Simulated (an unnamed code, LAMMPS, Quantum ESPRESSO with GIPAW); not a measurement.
# NMR parameters of a model of aluminoborate glass, Al6B6Li6O21

Which local units give which NMR lines? A small periodic model is made and every site computed. The system is an aluminoborate glass of 39 atoms, Al6B6Li6O21.

**1. Melt and quench**

A disordered network takes many picoseconds of dynamics to form, which is cheap only with a classical potential.

3 B2O3, 3 Al2O3 and 3 Li2O are placed at random in a cube, melted at 2600 K and cooled at 10 K/ps under a pair potential with partial charges, then annealed from 600 K and put through a short minimisation. The parameters are a working set for making starting structures, not a validated force field for this composition.

The input, glass.data:

```
glass

39 atoms
4 atom types

0 7.4710 xlo xhi
0 7.4710 ylo yhi
0 7.4710 zlo zhi

Masses

1 10.810 # B
2 26.982 # Al
3 6.940 # Li
4 15.999 # O

Atoms # charge

1 1 1.4175 2.7971 0.6040 7.4072
2 1 1.4175 0.8435 1.3048 7.1183
3 1 1.4175 5.2560 4.3013 3.2451
4 1 1.4175 5.5115 5.8530 0.4409
5 1 1.4175 3.2508 7.1387 3.9274
6 1 1.4175 2.1067 5.0946 5.5052
7 2 1.4175 0.8374 5.4995 1.6667
8 2 1.4175 3.3126 2.8661 1.9571
9 2 1.4175 4.5533 4.4305 5.6614
10 2 1.4175 1.8569 3.8123 0.8731
11 2 1.4175 6.8899 3.1972 1.2479
12 2 1.4175 0.0924 3.9351 4.1290
13 3 0.4725 3.6403 6.9792 5.7787
14 3 0.4725 2.9281 5.1052 2.0802
15 3 0.4725 6.2501 3.0112 5.3176
16 3 0.4725 1.7615 2.0676 5.5720
17 3 0.4725 7.1479 0.7608 4.9918
18 3 0.4725 6.1745 6.7747 2.7116
19 4 -0.9450 4.2452 2.2679 5.0578
20 4 -0.9450 6.1013 0.7377 7.4183
21 4 -0.9450 7.1052 4.2780 6.4771
22 4 -0.9450 5.0266 2.6334 0.7420
23 4 -0.9450 1.2148 0.9814 1.9495
24 4 -0.9450 1.6994 6.2697 7.1573
[... 12 lines left out ...]
37 4 -0.9450 2.9553 1.0016 2.6398
38 4 -0.9450 1.5323 5.8428 3.2524
39 4 -0.9450 5.6204 4.3900 1.4872
```

The input, in.glass:

```
units metal
atom_style charge
boundary p p p
read_data glass.data
pair_style hybrid/overlay coul/dsf 0.25 8.0 buck 7.0 pedone 4.0
pair_coeff * * coul/dsf
pair_coeff 1 1 buck 484.4 0.35 0.0 # B-B
pair_coeff 1 1 pedone 0.0 1.0 1.0 20.0 # short-range wall
pair_coeff 1 2 pedone 0.0 1.0 1.0 20.0 # short-range wall
pair_coeff 1 3 pedone 0.0 1.0 1.0 20.0 # short-range wall
pair_coeff 1 4 buck 206941.81 0.124 35.0018 # B-O
pair_coeff 1 4 pedone 0.0 1.0 1.0 0.3 # short-range wall
pair_coeff 2 2 pedone 0.0 1.0 1.0 20.0 # short-range wall
pair_coeff 2 3 pedone 0.0 1.0 1.0 20.0 # short-range wall
pair_coeff 2 4 buck 28538.42 0.172 34.5778 # Al-O
pair_coeff 2 4 pedone 0.0 1.0 1.0 0.3 # short-range wall
pair_coeff 3 3 pedone 0.0 1.0 1.0 20.0 # short-range wall
pair_coeff 3 4 buck 41051.94 0.151 0.0 # Li-O
pair_coeff 3 4 pedone 0.0 1.0 1.0 0.3 # short-range wall
pair_coeff 4 4 buck 9022.79 0.265 85.0921 # O-O
pair_coeff 4 4 pedone 0.0 1.0 1.0 30.0 # short-range wall
neigh_modify every 1 delay 0 check yes one 4000
minimize 1e-6 1e-6 300 3000
reset_timestep 0
timestep 0.001
velocity all create 2600 113 mom yes rot yes
thermo_style custom step temp pe press vol density
thermo 5000
fix 1 all nvt temp 2600 2600 0.1
run 20000
unfix 1
timestep 0.002
thermo 9583
dump 1 all custom 23000 quench.dump id type xs ys zs
dump_modify 1 sort id
fix 2 all nvt temp 2600 300 0.1
run 115000
unfix 2
undump 1
thermo 2500
fix 3 all nvt temp 600 300 0.1
run 15000
unfix 3

minimize 1e-10 1e-8 2000 20000
write_dump all custom final.dump id type xs ys zs modify sort id
```

Launch:

```
$ lmp -in in.glass -log none -nocite
```

Numbers of over 12 decimals in the logs are rounded to 6 here.

Log:

```text
LAMMPS
  orthogonal box = (0 0 0) to (7.471 7.471 7.471)
  39 atoms
   Step          Temp          E_pair         E_mol          TotEng         Press
         0   0             -119.00348      0             -119.00348      492300.15
       151   0             -332.30547      0             -332.30547     -28733.05
Minimization stats:
  Stopping criterion = energy tolerance
  Energy initial, next-to-last, final =
     -119.003475601891  -332.305387904057  -332.305465894551
   Step          Temp          PotEng         Press          Volume        Density
         0   2600          -332.30547      3978.7526      417.00015      2.4066696
      5000   2600.6902     -321.66082      20337.714      417.00015      2.4066696
     10000   2977.7107     -320.7968      -23018.985      417.00015      2.4066696
     15000   2430.3336     -321.2131      -23176.572      417.00015      2.4066696
     20000   2629.4392     -316.98709      9352.8106      417.00015      2.4066696
   Step          Temp          PotEng         Press          Volume        Density
     20000   2629.4392     -316.98709      9352.8106      417.00015      2.4066696
     28749   2459.4703     -318.14905      50421.253      417.00015      2.4066696
     38332   2120.0625     -319.34613      66701.834      417.00015      2.4066696
     47915   1545.4362     -323.31932     -4198.7528      417.00015      2.4066696
     57498   1534.8763     -324.40045      46899.138      417.00015      2.4066696
     67081   2115.0434     -326.17598     -84288.269      417.00015      2.4066696
     76664   1603.3973     -327.2589      -31355.317      417.00015      2.4066696
     86247   1393.8466     -327.09282     -1903.8429      417.00015      2.4066696
     95830   1276.6253     -329.85666     -15159.866      417.00015      2.4066696
    105413   838.15763     -331.26832     -36473.243      417.00015      2.4066696
    114996   627.14915     -332.3614      -21205.922      417.00015      2.4066696
    124579   541.7619      -332.53816     -40502.321      417.00015      2.4066696
    134162   348.27679     -334.57446     -32952.867      417.00015      2.4066696
    135000   226.54622     -334.43524     -17638.064      417.00015      2.4066696
   Step          Temp          PotEng         Press          Volume        Density
    135000   226.54622     -334.43524     -17638.064      417.00015      2.4066696
    137500   648.8713      -333.07162      9130.7987      417.00015      2.4066696
    140000   390.96679     -333.37502     -16846.675      417.00015      2.4066696
    142500   420.04715     -333.66108      19483.806      417.00015      2.4066696
    145000   398.48861     -334.25017     -15375.77       417.00015      2.4066696
    147500   359.83377     -333.76777     -16630.39       417.00015      2.4066696
    150000   322.6462      -334.49613     -27185.032      417.00015      2.4066696
   Step          Temp          PotEng         Press          Volume        Density
    150000   322.6462      -334.49613     -27185.032      417.00015      2.4066696
    150035   322.6462      -335.9905      -26125.909      417.00015      2.4066696
Minimization stats:
  Stopping criterion = linesearch alpha is zero
  Energy initial, next-to-last, final =
     -334.496125233448  -335.990499283414  -335.990499283414
```

**2. Relaxing the model**

NMR parameters follow bond lengths and angles closely, so the start is relaxed by DFT first. The cell keeps its cubic shape and may change its volume.

This step: DFT, PBEsol, plane-wave PAW, default files, scalar-relativistic, relaxation (unnamed code).

The input, input.yaml:

```yaml
crystal:
  lattice:
    - [7.471, 0.0, 0.0]
    - [0.0, 7.471, 0.0]
    - [0.0, 0.0, 7.471]
  atoms:
    - { symbol: Al, position: [0.673773, 0.935904, 0.464711] }
    - { symbol: Al, position: [0.784287, 0.599851, 0.299369] }
    - { symbol: Al, position: [0.248746, 0.572053, 0.962123] }
    - { symbol: Al, position: [0.355419, 0.710217, 0.61397] }
    - { symbol: Al, position: [0.110365, 0.219172, 0.890913] }
    - { symbol: Al, position: [0.995621, 0.169373, 0.320076] }
    - { symbol: B, position: [0.111238, 0.797754, 0.233198] }
    - { symbol: B, position: [0.325111, 0.404514, 0.334853] }
    - { symbol: B, position: [0.524361, 0.197429, 0.832584] }
    - { symbol: B, position: [0.789003, 0.295106, 0.054005] }
    - { symbol: B, position: [0.99098, 0.89364, 0.677206] }
    - { symbol: B, position: [0.646691, 0.286795, 0.481291] }
    - { symbol: Li, position: [0.065188, 0.514732, 0.556934] }
    - { symbol: Li, position: [0.701854, 0.596699, 0.704701] }
    - { symbol: Li, position: [0.309572, 0.105121, 0.497289] }
    - { symbol: Li, position: [0.430762, 0.181813, 0.135274] }
    - { symbol: Li, position: [0.561888, 0.661734, 0.064897] }
    - { symbol: Li, position: [0.300957, 0.903742, 0.863512] }
    - { symbol: O, position: [0.013123, 0.065158, 0.746849] }
    - { symbol: O, position: [0.349983, 0.568109, 0.435506] }
    - { symbol: O, position: [0.433488, 0.627573, 0.822179] }
    - { symbol: O, position: [0.314622, 0.435913, 0.141439] }
    - { symbol: O, position: [0.345495, 0.161584, 0.873462] }
    - { symbol: O, position: [0.588848, 0.24181, 0.66369] }
    - { symbol: O, position: [0.00701, 0.659319, 0.300192] }
    - { symbol: O, position: [0.13956, 0.78141, 0.673857] }
    - { symbol: O, position: [0.16336, 0.309871, 0.397965] }
    - { symbol: O, position: [0.736518, 0.458809, 0.476963] }
    - { symbol: O, position: [0.956441, 0.217618, 0.086253] }
    - { symbol: O, position: [0.484987, 0.284743, 0.366994] }
    - { symbol: O, position: [0.649531, 0.199483, 0.973336] }
    - { symbol: O, position: [0.669394, 0.800462, 0.274224] }
    - { symbol: O, position: [0.100965, 0.443141, 0.836437] }
    - { symbol: O, position: [0.755526, 0.470298, 0.106007] }
    - { symbol: O, position: [0.824984, 0.83626, 0.615885] }
    - { symbol: O, position: [0.195723, 0.777053, 0.06796] }
    - { symbol: O, position: [0.106033, 0.963319, 0.318818] }
    - { symbol: O, position: [0.46661, 0.907757, 0.565536] }
    - { symbol: O, position: [0.773856, 0.147647, 0.410967] }
  symmetry: { detect: false }
kpoints:
  mp_grid: { grid: [1, 1, 1] }
scf:
  occupations: { method: fermi_dirac, width: 0.05 }
hamiltonian:
  xc: pbesol
output:
  forces: true
  stress: true
relax:
  f_tol: 0.04
  max_steps: 100
  escape_saddle: false
  cell: { stress_tol: 0.6, fix: [shape] }
```

Launch:

```
$ dft run input.yaml --threads 4 --pin off --max-ram 8192MiB --backend cpu --events-out ev --progress --plain --runs-dir out
```

Log:

```text
Engine: dft, aarch64-unknown-linux-gnu
Pseudopotentials: kind: paw
Pseudopotential: Al, paw, valence charge 3, recommended cutoff 420 eV (normal), Al.paw
Pseudopotential: B, paw, valence charge 3, recommended cutoff 420 eV (normal), B.paw
Pseudopotential: Li, paw, valence charge 3, recommended cutoff 420 eV (normal), Li.paw
Pseudopotential: O, paw, valence charge 6, recommended cutoff 420 eV (normal), O.paw
Functional definition: PBEsol
  exchange = pbesol_x
  correlation = pbesol_c
Crystal: 39 atoms, lattice volume = 417.000 Å³
Basis set: ecut = 420 eV, 8217 PW (Γ), exchange–correlation on 100×100×100 points (8 copies of the dense FFT grid, shifted against one another)
Bands: 129, of which v1, the nominal top of the filled ones, is band 90 counted from 1 (89 counted from 0)
Symmetry: 1 space group operations
k-points: 1
Non-local potential: Al, projectors of the file, l = 0: 2, l = 1: 2, l = 2: 1
Non-local potential: B, projectors of the file, l = 0: 2, l = 1: 2, l = 2: 1
Non-local potential: Li, projectors of the file, l = 0: 3, l = 1: 2, l = 2: 1
Non-local potential: O, projectors of the file, l = 0: 2, l = 1: 2, l = 2: 1
PAW form: soft (Blöchl's): semilocal exchange-correlation on the pseudo side does not see the compensation charge
PAW frozen core: Al, regenerated for the run's functional, and the local potential with it (the file was generated under x = pbe(κ = 0.804, μ = 0.219515), c = pbe(β = 0.066725))
PAW frozen core: B, regenerated for the run's functional, and the local potential with it (the file was generated under x = pbe(κ = 0.804, μ = 0.219515), c = pbe(β = 0.066725))
PAW frozen core: O, regenerated for the run's functional, and the local potential with it (the file was generated under x = pbe(κ = 0.804, μ = 0.219515), c = pbe(β = 0.066725))
PAW one-centre angular grid: Al, 110 points (default); XC on 64 Gauss nodes
PAW one-centre angular grid: B, 110 points (default); XC on 64 Gauss nodes
PAW one-centre angular grid: Li, 110 points (default); XC on 64 Gauss nodes
PAW one-centre angular grid: O, 110 points (default); XC on 64 Gauss nodes
Initial density: superposition of atomic densities (neutral atoms: chi_scale 0, normalization atom), corrected by the library's trained network
Initial wavefunctions: pseudopotential atomic-orbital guess
Functional: x = pbesol(κ = 0.804, μ = 0.123457), c = pbesol(β = 0.046)
SCF iter   1: F=—  HF=-17102.102066 eV  |F-HF|=—  |Δ(HF+E_count)|=         —  Δρ=1.15e-2  dr2=4.34e-1  ethr=1.77e-3  ⟨swp⟩=6.0  Hψ=581  notcnv=0  defer=23
preconditioner: auto → Resta (q_TF=auto, 2.372 Å⁻¹)  ε∞=3.2  [insulator: Δε(μ)=3.669 eV  Ē_g=15.770 eV  σ=0.050 eV  W_gap=1.00  n_scr=80 (ndim 8)  ℏωp=23.6 eV  f_vac=0.093  D(μ)=0.00/eV (n_scr^D=0)  ε∞_Penn≈3.2]
SCF iter   2: F=—  HF=-17101.977835 eV  |F-HF|=—  |Δ(HF+E_count)|=   1.24e-1  Δρ=2.18e-3  dr2=1.22e-2  ethr=2.41e-4  ⟨swp⟩=2.0  Hψ=216  notcnv=0  defer=35
SCF iter   3: F=—  HF=-17101.977084 eV  |F-HF|=—  |Δ(HF+E_count)|=   7.51e-4  Δρ=9.65e-4  dr2=3.64e-3  ethr=6.76e-6  ⟨swp⟩=2.0  Hψ=151  notcnv=0  defer=35
SCF iter   4: F=—  HF=-17101.977461 eV  |F-HF|=—  |Δ(HF+E_count)|=   3.77e-4  Δρ=6.09e-4  dr2=1.26e-3  ethr=2.02e-6  ⟨swp⟩=2.0  Hψ=149  notcnv=0  defer=35
SCF iter   5: F=—  HF=-17101.977342 eV  |F-HF|=—  |Δ(HF+E_count)|=   1.20e-4  Δρ=1.10e-4  dr2=7.83e-5  ethr=6.99e-7  ⟨swp⟩=2.0  Hψ=160  notcnv=0  defer=35
SCF iter   6: F=—  HF=-17101.977300 eV  |F-HF|=—  |Δ(HF+E_count)|=   4.14e-5  Δρ=3.55e-5  dr2=7.21e-6  ethr=4.35e-8  ⟨swp⟩=3.0  Hψ=184  notcnv=0  defer=35
SCF iter   7: F=—  HF=-17101.977305 eV  |F-HF|=—  |Δ(HF+E_count)|=   4.89e-6  Δρ=2.38e-5  dr2=2.09e-6  ethr=4.01e-9  ⟨swp⟩=2.0  Hψ=171  notcnv=0  defer=35
SCF iter   8: F=—  HF=-17101.977306 eV  |F-HF|=—  |Δ(HF+E_count)|=   4.15e-7  Δρ=4.52e-6  dr2=1.11e-7  ethr=1.16e-9  ⟨swp⟩=2.0  Hψ=171  notcnv=0  defer=35
[...]
E_hartree    = 3713.768191
  E_xc         = -2030.994376
  E_vxc        = -2461.157961  (∫ρ·V_xc dr)
  E_paw        = -6515.627028  (= ΣΔE_a)
  E_vpaw       = -877.813537  (= ΣTr[D̂ρ^β])
  E_aug_tail   = 0.053093  (compensation charges beyond the density's cutoff)
  E_ewald      = -7191.399403
  E_core_change = 0.944146  (= ΣΔE_core)
  E_smearing   = -0.000000  (= −TS)
  E_closure    = -0.000000  (closes the sum)
  Σ components = -17104.257791   (vs F -17104.257791, Δ=0.00e0)
--- Forces (eV/Å), atoms counted from 1 ---
  atom   1  Al    -0.00483364    -0.00074510     0.00348713
  atom   2  Al     0.00181797    -0.00354636    -0.00187707
  atom   3  Al     0.00674292     0.00255762     0.00386091
  atom   4  Al     0.00149853    -0.00643613     0.00138203
  atom   5  Al     0.00606942     0.00382956     0.00255951
  atom   6  Al    -0.00095000    -0.00383706    -0.00535741
  atom   7  B      0.00278825    -0.00542724     0.00525668
  atom   8  B     -0.00991621     0.00887896    -0.00030234
  atom   9  B     -0.00912888     0.00743517    -0.00067538
  atom  10  B     -0.00099579     0.00752148     0.00321577
  atom  11  B      0.00500007     0.00463134     0.00692825
  atom  12  B      0.00677586    -0.00017521     0.00783605
  atom  13  Li    -0.00121824    -0.00024682    -0.00210980
  atom  14  Li     0.00171392     0.00250296    -0.00092492
[...]
atom  35  O     -0.00223782     0.00109804    -0.00631652
  atom  36  O     -0.00369729    -0.00292889    -0.00288318
  atom  37  O      0.00090109     0.00422845     0.00047825
  atom  38  O      0.00177674     0.00392551    -0.00375017
  atom  39  O     -0.00296590     0.00001746     0.00249457
  max |Σ_I F_I| component: 5.28e-5 eV/Å
--- Stress (GPa, compression-positive) ---
       -1.177365      -2.029881       1.058819
       -2.029867       1.553783      -0.520372
        1.058821      -0.520368      -1.500438
  P = ⅓ Tr σ = -0.3747 GPa (-3.747 kbar)
--- Relaxed structure (42 steps of the walk, 37 accepted, 1 SCFs on fresh bases) ---
  F+E_penalty+E_count = -17104.25779054 eV   max|allowed force component| = 1.140e-2 eV/Å   (the final SCF, on the basis selected at the relaxed cell)
  cell:  # Å, volume = 390.4336 Å³
    - [7.308850, 0, 0]
    - [0, 7.308850, 0]
    - [0, 0, 7.308850]
  atoms:
    - { symbol: Al, position: [0.677802, 0.914442, 0.446344] }
    - { symbol: Al, position: [0.788626, 0.584089, 0.230636] }
    - { symbol: Al, position: [0.231853, 0.596235, 0.973418] }
    - { symbol: Al, position: [0.337583, 0.734623, 0.638736] }
    - { symbol: Al, position: [0.126601, 0.207304, 0.859314] }
    - { symbol: Al, position: [0.986911, 0.153018, 0.317371] }
    - { symbol: B, position: [0.101499, 0.809688, 0.196676] }
    - { symbol: B, position: [0.306266, 0.417155, 0.349436] }
    - { symbol: B, position: [0.541809, 0.191864, 0.806408] }
    - { symbol: B, position: [0.790563, 0.241816, 0.022783] }
    - { symbol: B, position: [0.977972, 0.893955, 0.682136] }
    - { symbol: B, position: [0.647301, 0.310720, 0.474581] }
    - { symbol: Li, position: [0.057116, 0.495568, 0.581215] }
    - { symbol: Li, position: [0.680852, 0.569308, 0.723495] }
    - { symbol: Li, position: [0.313624, 0.126391, 0.522994] }
    - { symbol: Li, position: [0.499206, 0.289217, 0.133702] }
    - { symbol: Li, position: [0.409642, 0.730742, 0.290501] }
    - { symbol: Li, position: [0.520336, 0.857560, 1.000441] }
    - { symbol: O, position: [0.00875231, 0.078918, 0.695902] }
    - { symbol: O, position: [0.299108, 0.578728, 0.462625] }
    - { symbol: O, position: [0.443812, 0.654462, 0.837596] }
    - { symbol: O, position: [0.322632, 0.459234, 0.155504] }
    - { symbol: O, position: [0.361751, 0.151598, 0.822489] }
    - { symbol: O, position: [0.631947, 0.291046, 0.677645] }
    - { symbol: O, position: [0.00467196, 0.654377, 0.147041] }
    - { symbol: O, position: [0.116545, 0.775065, 0.726896] }
    - { symbol: O, position: [0.145009, 0.303985, 0.400240] }
    - { symbol: O, position: [0.757393, 0.473724, 0.444868] }
    - { symbol: O, position: [0.966114, 0.175099, 0.063275] }
    - { symbol: O, position: [0.470372, 0.294276, 0.388484] }
    - { symbol: O, position: [0.654410, 0.125374, 0.952979] }
    - { symbol: O, position: [0.657497, 0.784506, 0.238890] }
    - { symbol: O, position: [0.110862, 0.438178, 0.831694] }
    - { symbol: O, position: [0.732739, 0.410813, 0.068598] }
    - { symbol: O, position: [0.809932, 0.824505, 0.629330] }
    - { symbol: O, position: [0.259570, 0.827526, 0.097317] }
    - { symbol: O, position: [0.047521, 0.923767, 0.333289] }
    - { symbol: O, position: [0.450561, 0.909816, 0.520939] }
    - { symbol: O, position: [0.755110, 0.144297, 0.395639] }
[key lines of the parts left out:]
SCF converged after 4 iterations
Free energy (F): -17104.257791 eV
Fermi energy:    6.012598 eV
```

Run time: 62 s. Hardware: 4 threads of Arm Neoverse V2, shared host; peak memory 0.5 GiB; 3.5 min of CPU time.

[end of part 1 of 3]

[Banner, clock, file and message-heading lines were taken out of the pw.x and gipaw.x logs.]

[Logs are printed without paths, hosts, clocks, repeated set-up lines and the standing remarks that a program may print on its own settings, such as how far it seeks lower states.]

[Hosts, paths, dates, database ids (printed as entryN), source tags and the programs' standing remarks are cut or masked in the printed files.]

[Where a shifted k mesh is named, it is that of the shielding runs; field gradients and relaxations by the unnamed code can have run on the unshifted mesh.]

[This study's Quantum ESPRESSO runs used a patched development version (8.0dev).]
